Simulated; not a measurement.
```
! title: Simulated STM of Co monolayer on Ir(111), started ferromagnetic
! method: plane-wave DFT, PBE, built-in PAW; Tersoff-Hamann images (and 1 further level or step)
! program: unnamed code
! settings of one run: cutoff 420 eV, 12×24×1 k-mesh, Fermi-Dirac occupations, smearing width 0.05 eV, collinear spin, surface Co monolayer on Ir(111), started ferromagnetic, biases (-0.05, -0.4, -1.2, 0.05, 0.4, 1.2) V, heights (3, 5) Å, PAW set soft 2, starting moments 0 0 0 0 0 0 0 0 3 3 μB
! cost: 4 runs, 38 min in all on 4 threads of Arm Neoverse V2, shared host (the runs of this entry)
! notes: The run is spin-polarised, with a total moment of 3.79 μB a cell (absolute 4.77). The program’s warnings: published levels not confirmed and xc potential rough in thin density. Windows of 0.1 eV or less hold few states of the mesh, so their images are sensitive to sampling. The in-plane cell was held at the value typed in, not relaxed. Spin-orbit coupling is left out, which matters for the bands of elements this heavy.
! work function: 4.76 eV
! filled states, sample bias -0.05 V, setpoint the mean density at 3 Å: corrugation 0.025 Å, highest over Co
! filled states, sample bias -0.05 V, setpoint the mean density at 5 Å: corrugation 9.3e-4 Å, too flat to name a site
! filled states, sample bias -0.4 V, setpoint the mean density at 3 Å: corrugation 0.013 Å, highest over Co
! filled states, sample bias -0.4 V, setpoint the mean density at 5 Å: corrugation 0.0012 Å, too flat to name a site
! filled states, sample bias -1.2 V, setpoint the mean density at 3 Å: corrugation 0.015 Å, highest over Ir
! filled states, sample bias -1.2 V, setpoint the mean density at 5 Å: corrugation 0.0031 Å, too flat to name a site
! empty states, sample bias +0.05 V, setpoint the mean density at 3 Å: corrugation 0.030 Å, highest over Co
! empty states, sample bias +0.05 V, setpoint the mean density at 5 Å: corrugation 9.3e-4 Å, too flat to name a site
! empty states, sample bias +0.4 V, setpoint the mean density at 3 Å: corrugation 0.042 Å, highest over Co
! empty states, sample bias +0.4 V, setpoint the mean density at 5 Å: corrugation 0.0016 Å, too flat to name a site
! empty states, sample bias +1.2 V, setpoint the mean density at 3 Å: corrugation 0.058 Å, highest over Co
! empty states, sample bias +1.2 V, setpoint the mean density at 5 Å: corrugation 0.0029 Å, too flat to name a site
CELL_PARAMETERS angstrom
5.43058 0.00000 0.00000
1.35765 2.35151 0.00000
0.00000 0.00000 25.72659
ATOMIC_POSITIONS crystal
Ir 0.33333 0.66667 0.33040
Ir 0.83333 0.66667 0.33040
Ir 0.00000 0.00000 0.41657
Ir 0.50000 0.00000 0.41657
Ir 0.16667 0.33333 0.50309
Ir 0.66667 0.33333 0.50309
Ir 0.33333 0.66667 0.59129
Ir 0.83333 0.66667 0.59129
Co 0.00000 0.00000 0.67003
Co 0.50000 0.00000 0.67003
```

[Logs are printed without paths, hosts, clocks, repeated set-up lines and the standing remarks that a program may print on its own settings, such as how far it seeks lower states.]

[Hosts, paths, dates, database ids (printed as entryN), source tags and the programs' standing remarks are cut or masked in the printed files.]
